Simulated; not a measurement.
# Tl2PtC2 (built on the sites of a database entry of Na2PdC2): cost and accuracy of phonon frequencies

Which level is worth its cost for the vibrations of Tl2PtC2 (built on the sites of a database entry of Na2PdC2)?

Main program and level: unnamed code; DFT PBEsol, scalar-relativistic, plane waves, PAW, in the first sound run; inputs show where later runs differ.

The structure was built from a prototype and need not be the compound's stable phase.

### 1. Set-up

The structure is trigonal, space group P-3m1 (No. 164). Conventional cell: a = 4.174 Å, b = 4.174 Å, c = 4.887 Å, α = 90.00°, β = 90.00°, γ = 120.00°. Nearest to Tl lie 3 C at 2.46 Å. Pt has 2 C at 1.86 Å nearest. C has 1 C at 1.17 Å and 1 Pt at 1.86 Å and 3 Tl at 2.46 Å nearest. Farther neighbours are not listed.

### 2. Rough relaxation

The start is far from rest, so a relaxation with loose tolerances brings it close first.

The input, input.yaml:

```yaml
crystal:
  lattice:
    - [4.17381, 0.0, 0.0]
    - [-2.0869, 3.61462, 0.0]
    - [0.0, 0.0, 4.88691]
  atoms:
    - { symbol: Tl, position: [0.33333333, 0.66666667, 0.720101] }
    - { symbol: Tl, position: [0.66666667, 0.33333333, 0.279899] }
    - { symbol: Pt, position: [0.0, 0.0, 0.0] }
    - { symbol: C, position: [0.0, 0.0, 0.62008] }
    - { symbol: C, position: [0.0, 0.0, 0.37992] }
kpoints:
  mp_grid: { grid: [6, 6, 4] }
hamiltonian:
  xc: pbesol
scf:
  occupations: { method: gaussian, width: 0.1 }
output:
  forces: true
  stress: true
  eigenvalues: true
relax:
  adjacent_minimum: "off"
  f_tol: 0.05
  max_steps: 80
  cell: { stress_tol: 0.5 }
```

Launch:

```sh
$ dft run input.yaml --threads 8 --pin off --max-ram 14336MiB --backend cpu --events-out ev --progress --plain --runs-dir out
```

Numbers of over 12 decimals in the logs are rounded to 6 here.

What it wrote:

```text
The last accepted step is kept in <dir> (removed where the run ends without a failure and the disk answers)
Engine: dft, aarch64-unknown-linux-gnu
Pseudopotentials: kind: paw
Pseudopotential: Tl, paw, valence charge 13, recommended cutoff 420 eV (normal), Tl.paw
Pseudopotential: Pt, paw, valence charge 18, recommended cutoff 420 eV (normal), Pt.paw
[...]
cell:  # Å, volume = 108.5055 Å³
    - [4.901154, -3.3898098968876567e-6, -1.86568866482889e-17]
    - [-2.450574, 4.244525, 3.731390739684496e-17]
    - [-2.1844426544079718e-17, 3.783589837166835e-17, 5.215843]
  atoms:
    - { symbol: Tl, position: [0.333333, 0.666667, 0.798266] }
    - { symbol: Tl, position: [0.666667, 0.333333, 0.201734] }
    - { symbol: Pt, position: [0, 0, 3.017274626666514e-19] }
    - { symbol: C, position: [0, 0, 0.621551] }
    - { symbol: C, position: [0, 0, 0.378449] }
[key lines of the parts left out:]
SCF converged after 5 iterations
Free energy (F): -35465.999810 eV
Fermi energy:    8.821494 eV
P = ⅓ Tr σ = -0.0179 GPa (-0.179 kbar)
```

Run time: 6.7 s. Hardware: 8 threads of Arm Neoverse V2, shared host; peak memory 0.56 GiB; 43 s of CPU time.

Relaxation path:

```tsv
step	energy less that of the first step (eV)	largest force component (eV/Å)	pressure (GPa)	volume (Å³)
1	0.0000	7.1553	47.79	73.73
2	-2.2512	0.5286	16.67	84.80
3	-2.9713	0.9493	5.57	94.27
4	-3.1669	0.6178	0.54	101.56
5	-3.1839	0.1716	-0.08	103.35
6	-3.1849	0.0578	0.01	103.36
7	-3.1849	0.0038	-0.12	103.38
8*	-3.3385	0.0610	1.72	103.38
9	-3.3653	0.0903	0.65	106.44
10	-3.3649	0.5856	-0.51	108.87
11	-3.3684	0.0053	-0.01	108.51
12*	-3.3736	0.0032	-0.02	108.51
```

Relaxation steps marked * repeat the geometry before them on a plane-wave basis chosen anew for their cell, so energy and pressure can jump there.

The run keeps the 12 symmetry operations that it works with, so distortions that break them were not tested.

```tsv
cell as run	before	after	change
a (Å)	4.174	4.901	+17.4 %
b (Å)	4.174	4.901	+17.4 %
c (Å)	4.887	5.216	+6.7 %
volume (Å³/atom)	14.75	21.70	+47.2 %
```

The atoms that moved most (Å, as changes of fractional coordinates times the final cell):

```tsv
atom	dx	dy	dz	length
Tl1	0.000	0.000	0.408	0.408
Tl2	0.000	0.000	-0.408	0.408
C5	0.000	0.000	-0.008	0.008
C4	0.000	0.000	0.008	0.008
```

The relaxed structure:

```xyz
5
Lattice="4.9012 0.0000 0.0000 -2.4506 4.2445 0.0000 0.0000 0.0000 5.2158" Properties=species:S:1:pos:R:3 pbc="T T T"
Tl    0.0000    2.8297    4.1636
Tl    2.4506    1.4148    1.0522
Pt    0.0000    0.0000    0.0000
C     0.0000    0.0000    3.2419
C     0.0000    0.0000    1.9739
```

Numbers from this step:

| Quantity | Value |
| --- | --- |
| pressure | -0.01788 GPa |
| volume per atom | 21.70 Å³ |
| gap on the k-mesh | 0 eV |

In this step the volume went from 14.75 to 21.70 Å³/atom.

### 3. Bringing the structure to rest

The cell and atoms are relaxed, since residual forces and stress would shift the frequencies.

The input, input.yaml:

```yaml
crystal:
  lattice:
    - [4.9011535823, -3.3898e-06, 0.0]
    - [-2.4505738555, 4.244525205, 0.0]
    - [0.0, 0.0, 5.2158428852]
  atoms:
    - { symbol: Tl, position: [0.3333333333, 0.6666666667, 0.7982661451] }
    - { symbol: Tl, position: [0.6666666667, 0.3333333333, 0.2017338549] }
    - { symbol: Pt, position: [0.0, 0.0, 0.0] }
    - { symbol: C, position: [0.0, 0.0, 0.6215507173] }
    - { symbol: C, position: [0.0, 0.0, 0.3784492827] }
kpoints:
  mp_grid: { grid: [9, 9, 8] }
hamiltonian:
  xc: pbesol
scf:
  occupations: { method: gaussian, width: 0.1 }
output:
  forces: true
  stress: true
  eigenvalues: true
  write_density: true
  write_potential: true
  elf: true
  volumetric_format: npy
relax:
  adjacent_minimum: "off"
  f_tol: 0.005
  max_steps: 80
  cell: { stress_tol: 0.05 }
```

What it wrote:

```text
[...]
Crystal: 5 atoms, lattice volume = 108.506 Å³
Basis set: ecut = 420 eV, 2123 PW (Γ), exchange–correlation on 72×72×72 points (8 copies of the dense FFT grid, shifted against one another)
Bands: 32, of which v1, the nominal top of the filled ones, is band 26 counted from 1 (25 counted from 0)
Symmetry: 12 space group operations
[...]
k-points: 81 of 648
[...]
SCF iter   1: F=—  HF=-35466.009983 eV  |F-HF|=—  |Δ(HF+E_count)|=         —  Δρ=4.15e-3  dr2=1.61e-2  ethr=1.77e-3  ⟨swp⟩=5.8  Hψ=10342  notcnv=0
[...]
SCF iter   8: F=-35466.009624 eV  HF=-35466.009624 eV  |F-HF|=1.38e-9  |Δ(HF+E_count)|=   2.91e-7  Δρ=3.48e-6  dr2=1.94e-8  ethr=1.92e-10  ⟨swp⟩=12.8  Hψ=19205  notcnv=0
SCF 1 converged in 8 iterations: F = -35466.009624 eV  dr2 = 1.94e-8
[...]
relax step   1: F+E_penalty+E_count = -35466.00962420 eV  Δ(F+E_penalty+E_count) = +0.000e0 eV  max|allowed force component| = 1.236e-1 eV/Å  Δτ_max = 0.0000 Å  P = +0.041 GPa  Ω = 108.506 Å³  (8 SCF iters, dr2 threshold 1.00e-7 eV, accepted)
Crystal: 5 atoms, lattice volume = 108.777 Å³
[...]
SCF iter   6: F=-35466.010119 eV  HF=-35466.010119 eV  |F-HF|=5.35e-8  |Δ(HF+E_count)|=   2.84e-7  Δρ=5.72e-6  dr2=5.48e-8  ethr=9.62e-10  ⟨swp⟩=9.9  Hψ=18707  notcnv=0
SCF 2 converged in 6 iterations: F = -35466.010119 eV  dr2 = 5.48e-8
relax step   2: F+E_penalty+E_count = -35466.01011899 eV  Δ(F+E_penalty+E_count) = -4.948e-4 eV  max|allowed force component| = 7.031e-2 eV/Å  Δτ_max = 0.0108 Å  P = -0.037 GPa  Ω = 108.777 Å³  energy of the carried Pulay correction = -2.138e-4 eV  (6 SCF iters, dr2 threshold 5.00e-7 eV, accepted)
Crystal: 5 atoms, lattice volume = 108.675 Å³
[...]
SCF iter   5: F=-35466.010278 eV  HF=-35466.010278 eV  |F-HF|=2.76e-8  |Δ(HF+E_count)|=   6.43e-8  Δρ=6.88e-6  dr2=1.02e-7  ethr=5.94e-10  ⟨swp⟩=8.2  Hψ=16815  notcnv=0
SCF 3 converged in 5 iterations: F = -35466.010278 eV  dr2 = 1.02e-7
relax step   3: F+E_penalty+E_count = -35466.01027770 eV  Δ(F+E_penalty+E_count) = -1.587e-4 eV  max|allowed force component| = 9.296e-3 eV/Å  Δτ_max = 0.0037 Å  P = +0.044 GPa  Ω = 108.675 Å³  energy of the carried Pulay correction = -1.335e-4 eV  (5 SCF iters, dr2 threshold 3.09e-7 eV, accepted)
[...]
relax step   4: F+E_penalty+E_count = -35466.01024193 eV  Δ(F+E_penalty+E_count) = +3.577e-5 eV  max|allowed force component| = 3.956e-3 eV/Å  Δτ_max = 0.0003 Å  P = -0.006 GPa  Ω = 108.734 Å³  energy of the carried Pulay correction = -1.803e-4 eV  (5 SCF iters, dr2 threshold 2.12e-8 eV, accepted)
[...]
SCF iter   6: F=-35466.010419 eV  HF=-35466.010419 eV  |F-HF|=2.91e-11  |Δ(HF+E_count)|=  1.46e-11  Δρ=9.21e-8  dr2=3.84e-12  ethr=1.00e-12  ⟨swp⟩=6.0  Hψ=12024  notcnv=0
SCF 5 converged in 6 iterations: F = -35466.010419 eV  dr2 = 3.84e-12
relax step   5: F+E_penalty+E_count = -35466.01041941 eV  Δ(F+E_penalty+E_count) = -1.775e-4 eV  max|allowed force component| = 3.964e-3 eV/Å  Δτ_max = 0.0000 Å  P = -0.004 GPa  Ω = 108.734 Å³  stress off target by 1.76e-2 GPa  SCF on the basis re-selected at this cell (its energy is not comparable with the rows above)  (6 SCF iters)
[...]
SCF converged after 6 iterations
Free energy (F): -35466.010419 eV
[...]
Internal energy: -35466.008942 eV  (E = F + TS)
E sigma→0 (E₀):  -35466.009681 eV
Entropy (-TS):   -0.001477 eV (-0.295 meV/atom)
Fermi energy:    8.873893 eV
[...]
--- Forces (eV/Å), atoms counted from 1 ---
  atom   1  Tl     0.00000000    -0.00000000     0.00025051
  atom   2  Tl    -0.00000000     0.00000000    -0.00025051
  atom   3  Pt     0.00000000     0.00000000     0.00000000
  atom   4  C      0.00000000     0.00000000    -0.00396376
  atom   5  C     -0.00000000     0.00000000     0.00396376
  max |Σ_I F_I| component: 1.85e-17 eV/Å
--- Stress (GPa, compression-positive) ---
        0.002211      -0.000000       0.000000
       -0.000000       0.002211      -0.000000
        0.000000      -0.000000      -0.017624
  P = ⅓ Tr σ = -0.0044 GPa (-0.044 kbar)
--- Band table (eV; the first three rows and the last of 81) ---
  k-point 0: bands = [... 22 lower, 5.9291, 5.9291, 6.1953, 8.2352, 11.5770, 12.0438, 12.0438, 13.0214, ... 2 higher]
  k-point 1: bands = [... 22 lower, 6.1491, 6.2293, 6.2293, 8.4329, 11.4586, 11.9057, 11.9057, 12.8702, ... 2 higher]
  k-point 2: bands = [... 22 lower, 6.2341, 6.9727, 6.9727, 8.8669, 11.2218, 11.3585, 11.3585, 12.8209, ... 2 higher]
  k-point 80: bands = [... 22 lower, 6.6456, 6.6456, 7.7656, 7.7656, 9.6809, 9.6809, 12.5977, 12.5977, ... 2 higher]
--- Relaxed structure (4 steps of the walk, 4 accepted, 1 SCFs on fresh bases) ---
[...]
cell:  # Å, volume = 108.7340 Å³
    - [4.909771, -3.3957584523526645e-6, 0]
    - [-2.454883, 4.251988, 0]
    - [0, 0, 5.208497]
  atoms:
    - { symbol: Tl, position: [0.333333, 0.666667, 0.795419] }
    - { symbol: Tl, position: [0.666667, 0.333333, 0.204581] }
    - { symbol: Pt, position: [0, 0, 0] }
    - { symbol: C, position: [0, 0, 0.621876] }
    - { symbol: C, position: [0, 0, 0.378124] }
```

Elapsed: 9.2 s, on 8 threads; peak memory 0.66 GiB.

Step by step:

```tsv
step	energy less that of the first step (eV)	largest force component (eV/Å)	pressure (GPa)	volume (Å³)
1	0.0000	0.1236	0.04	108.51
2	-0.0005	0.0703	-0.04	108.78
3	-0.0007	0.0093	0.04	108.67
4	-0.0006	0.0040	-0.01	108.73
5*	-0.0008	0.0040	0.00	108.73
```

Relaxation steps marked * repeat the geometry before them on a plane-wave basis chosen anew for their cell, so energy and pressure can jump there.

The run keeps the 12 symmetry operations that it works with, so distortions that break them were not tested.

```tsv
conventional cell, symmetrised	before	after	change
a (Å)	4.901	4.910	+0.2 %
b (Å)	4.901	4.910	+0.2 %
c (Å)	5.216	5.208	-0.1 %
volume (Å³/atom)	21.70	21.75	+0.2 %
```

The atoms that moved most (Å, as changes of fractional coordinates times the final cell):

```tsv
atom	dx	dy	dz	length
Tl1	0.000	0.000	-0.015	0.015
Tl2	0.000	0.000	0.015	0.015
```

The relaxed structure:

```cif
data_structure
_symmetry_space_group_name_H-M 'P 1'
_symmetry_Int_Tables_number 1
_cell_length_a 4.9098
_cell_length_b 4.9098
_cell_length_c 5.2085
_cell_angle_alpha 90.000
_cell_angle_beta 90.000
_cell_angle_gamma 120.000
_cell_volume 108.73
loop_
_atom_site_label
_atom_site_type_symbol
_atom_site_fract_x
_atom_site_fract_y
_atom_site_fract_z
_atom_site_occupancy
Tl1 Tl 0.33333 0.66667 0.79542 1
Tl2 Tl 0.66667 0.33333 0.20458 1
Pt3 Pt 0.00000 0.00000 0.00000 1
C4 C 0.00000 0.00000 0.62188 1
C5 C 0.00000 0.00000 0.37812 1
```

Numbers from this step:

```yaml
pressure: -0.004401 GPa
volume_per_atom: 21.75 Å³
```

Electrostatic potential energy in the ac plane at fractional y = 0.000, with atoms of Pt and C within 0.2 Å of it. With pseudopotentials it is smooth inside the atoms' cores, unlike the true potential.

Ten even steps from '_' (-68 eV) to '@' (12 eV), each cell a mean:
```
__..++@@@@@@@@@@@@@@@@%%--__
--++%%@@@@@@@@@@@@@@@@@@**--
##%%@@@@@@@@@@@@@@@@@@@@@@%%
**##@@@@@@@@@@@@@@@@@@@@%%**
__==%%@@@@@@@@@@@@@@@@@@##::
__==%%@@@@@@@@@@@@@@@@@@##::
==##@@@@@@@@@@@@@@@@@@@@%%++
::++@@@@@@@@@@@@@@@@@@@@%%==
__--%%@@@@@@@@@@@@@@@@@@##..
--**@@@@@@@@@@@@@@@@@@@@%%==
##%%@@@@@@@@@@@@@@@@@@@@@@%%
++##%%@@@@@@@@@@@@@@@@@@%%**
__::**@@@@@@@@@@@@@@@@%%++..
____++%%@@@@@@@@@@@@@@##::__
```
Columns run along a (4.9 Å; values clipped at the 3rd and 97th percentile), rows up along c (5.2 Å). Atoms in or near the plane, at fractional coordinates: Pt at (0.00, 0.00), C at (0.00, 0.62), C at (0.00, 0.38).

ELF in the ac plane at fractional y = 0.000, with atoms of Pt and C within 0.2 Å of it. It is the smooth field of the valence electrons, not physical close to the nuclei.

Ten even steps from '0' (0.04) to '9' (0.83), each cell a mean:
```
87532111113468
55332122112345
44321123211344
99731123211589
37841012102685
26851000002684
99851000003799
68851000003787
15751011002673
79841122102688
87531123211467
33321122212333
76432111113457
87532100123468
```
Columns run along a (4.9 Å), rows up along c (5.2 Å). Atoms in or near the plane, at fractional coordinates: Pt at (0.00, 0.00), C at (0.00, 0.62), C at (0.00, 0.38).

Valence density in the ac plane at fractional y = 0.000, with atoms of Pt and C within 0.2 Å of it. It is the smooth field of the valence electrons, not physical close to the nuclei.

Values in e/Å³, 14 rows by 14 columns, each cell a mean:
```
10  6  2  0  0  0  0  0  0  0  0  1  4  8
 4  2  1  0  0  0  0  0  0  0  0  0  1  3
 1  1  0  0  0  0  0  0  0  0  0  0  1  1
 2  1  0  0  0  0  0  0  0  0  0  0  1  1
 2  1  1  0  0  0  0  0  0  0  0  0  1  2
 2  1  1  0  0  0  0  0  0  0  0  0  1  2
 2  1  1  0  0  0  0  0  0  0  0  0  1  2
 2  1  1  0  0  0  0  0  0  0  0  0  1  2
 2  1  1  0  0  0  0  0  0  0  0  0  1  2
 2  1  0  0  0  0  0  0  0  0  0  0  1  1
 1  1  0  0  0  0  0  0  0  0  0  0  1  1
 2  1  1  0  0  0  0  0  0  0  0  0  1  2
 7  5  2  0  0  0  0  0  0  0  0  1  3  6
11  8  3  1  0  0  0  0  0  0  0  1  5 10
```
Columns run along a (4.9 Å), rows up along c (5.2 Å). Atoms in or near the plane, at fractional coordinates: Pt at (0.00, 0.00), C at (0.00, 0.62), C at (0.00, 0.38).

In this step the volume went from 21.70 to 21.75 Å³/atom.

### 4. Relaxing to small forces for the phonons

Phonons need a cell at rest on their own settings, so the relaxation is repeated with tight tolerances on forces and stress, using the mesh and the filling of the phonon run that follows.

The input, input.yaml:

```yaml
crystal:
  lattice:
    - [4.9097710669, -3.3958e-06, 0.0]
    - [-2.4548825926, 4.2519881686, 0.0]
    - [0.0, 0.0, 5.2084971127]
  atoms:
    - { symbol: Tl, position: [0.3333333333, 0.6666666667, 0.7954187433] }
    - { symbol: Tl, position: [0.6666666667, 0.3333333333, 0.2045812567] }
    - { symbol: Pt, position: [0.0, 0.0, 0.0] }
    - { symbol: C, position: [0.0, 0.0, 0.6218756957] }
    - { symbol: C, position: [0.0, 0.0, 0.3781243043] }
kpoints:
  mp_grid: { grid: [9, 9, 8] }
hamiltonian:
  xc: pbesol
scf:
  occupations: { method: methfessel_paxton, width: 0.2 }
output:
  forces: true
  stress: true
  eigenvalues: true
relax:
  adjacent_minimum: "off"
  f_tol: 0.001
  max_steps: 60
  cell: { stress_tol: 0.01 }
```

What it wrote:

```text
[...]
Crystal: 5 atoms, lattice volume = 108.734 Å³
Basis set: ecut = 420 eV, 2123 PW (Γ), exchange–correlation on 72×72×72 points (8 copies of the dense FFT grid, shifted against one another)
Bands: 32, of which v1, the nominal top of the filled ones, is band 26 counted from 1 (25 counted from 0)
Symmetry: 12 space group operations
[...]
k-points: 81 of 648
[...]
--- Relaxed structure (3 steps of the walk, 3 accepted, 1 SCFs on fresh bases) ---
[...]
cell:  # Å, volume = 108.7469 Å³
    - [4.910087, -3.3960192194793513e-6, 0]
    - [-2.455041, 4.252262, 0]
    - [0, 0, 5.208441]
  atoms:
    - { symbol: Tl, position: [0.333333, 0.666667, 0.795691] }
    - { symbol: Tl, position: [0.666667, 0.333333, 0.204309] }
    - { symbol: Pt, position: [0, 0, 0] }
    - { symbol: C, position: [0, 0, 0.621875] }
    - { symbol: C, position: [0, 0, 0.378125] }
[key lines of the parts left out:]
SCF converged after 7 iterations
Free energy (F): -35466.009308 eV
Fermi energy:    8.889709 eV
P = ⅓ Tr σ = -0.0000 GPa (-0.000 kbar)
```

Run time: 7.2 s. Hardware: 8 threads; peak memory 0.67 GiB; 52 s of CPU time.

Little changed from the start: no atom moved by 0.005 Å and no cell edge by 0.1 %.

Numbers from this step:

* pressure: -2.87e-5 GPa

The largest force component left is 0.47 meV/Å and the pressure is 0.000 GPa, within the tolerances set. The cell now holds 21.75 Å³/atom.

(Continued in part 2 of 3.)

[Logs are printed without paths, hosts, clocks, repeated set-up lines and the standing remarks that a program may print on its own settings, such as how far it seeks lower states.]

[Hosts, paths, dates, database ids (printed as entryN), source tags and the programs' standing remarks are cut or masked in the printed files.]
